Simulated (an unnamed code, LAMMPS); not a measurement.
## Finding the fault: amorphous carbon (100 atoms)

Program: the unnamed code. The cell: 100 C.

input.yaml reads:

```yaml
crystal:
  lattice:
    - [10.4695, 0.0, 0.0]
    - [0.0, 10.4695, 0.0]
    - [0.0, 0.0, 10.4695]
  atoms:
    - { symbol: C, position: [0.17934, 0.17009, 0.12544] }
    - { symbol: C, position: [0.13178, 0.48474, 0.8677] }
    - { symbol: C, position: [0.63035, 0.62009, 0.10381] }
    - { symbol: C, position: [0.09742, 0.03234, 0.66088] }
    - { symbol: C, position: [0.50851, 0.68335, 0.08636] }
    - { symbol: C, position: [0.65342, 0.31829, 0.51992] }
    - { symbol: C, position: [0.71839, 0.61938, 0.99894] }
    - { symbol: C, position: [0.13724, 0.70874, 0.74939] }
    - { symbol: C, position: [0.18089, 0.94138, 0.11302] }
    - { symbol: C, position: [0.80267, 0.03386, 0.69708] }
    - { symbol: C, position: [0.74258, 0.81413, 0.87377] }
    - { symbol: C, position: [0.26718, 0.82372, 0.28909] }
    - { symbol: C, position: [0.11683, 0.94741, 0.76178] }
    - { symbol: C, position: [0.93668, 0.62184, 0.5519] }
    - { symbol: C, position: [0.17415, 0.25421, 0.57575] }
    - { symbol: C, position: [0.11083, 0.61708, 0.84724] }
    - { symbol: C, position: [0.80247, 0.51862, 0.80423] }
    - { symbol: C, position: [0.27667, 0.34284, 0.55601] }
    [... 76 atom lines left out ...]
    - { symbol: C, position: [0.90482, 0.41248, 0.77305] }
    - { symbol: C, position: [0.08681, 0.24285, 0.90921] }
    - { symbol: C, position: [0.83693, 0.21882, 0.01021] }
    - { symbol: C, position: [0.29358, 0.85324, 0.62913] }
    - { symbol: C, position: [0.35264, 0.39312, 0.93411] }
    - { symbol: C, position: [0.19746, 0.23005, 0.99261] }
kpoints:
  mp_grid: { grid: [1, 1, 1] }
hamiltonian:
  xc: pbe
scf:
  occupations: { method: tetrahedron }
  eigensolver: { kind: { support_functions: { accuracy: low } } }
  max_iter: 50
output:
  forces: true
```

The run is started by

```console
$ dft run input.yaml --threads 4 --pin off --max-ram 8192MiB --backend cpu --events-out ev --progress --plain --runs-dir out
```

Log:

```text
Error: scf.eigensolver.kind.support_functions with scf.occupations.method: tetrahedron|tetrahedron_uncorrected — tetrahedra are not implemented on support functions; set another scf.occupations.method, or use scf.eigensolver.kind: auto
```

Wall time 0.03 s (4 threads of Intel Xeon 6975P-C (Granite Rapids), shared host); peak memory 0.039 GiB.

What is at fault here, and what would mend it?

Tetrahedra on support functions: scf.occupations.method = "tetrahedron" and scf.occupations.width removed.

The fix is to go back to the occupations of the reference.

The program refused it before any cycle.

[Logs are printed without paths, hosts, clocks, repeated set-up lines and the standing remarks that a program may print on its own settings, such as how far it seeks lower states.]

[Hosts, paths, dates, database ids (printed as entryN), source tags and the programs' standing remarks are cut or masked in the printed files.]
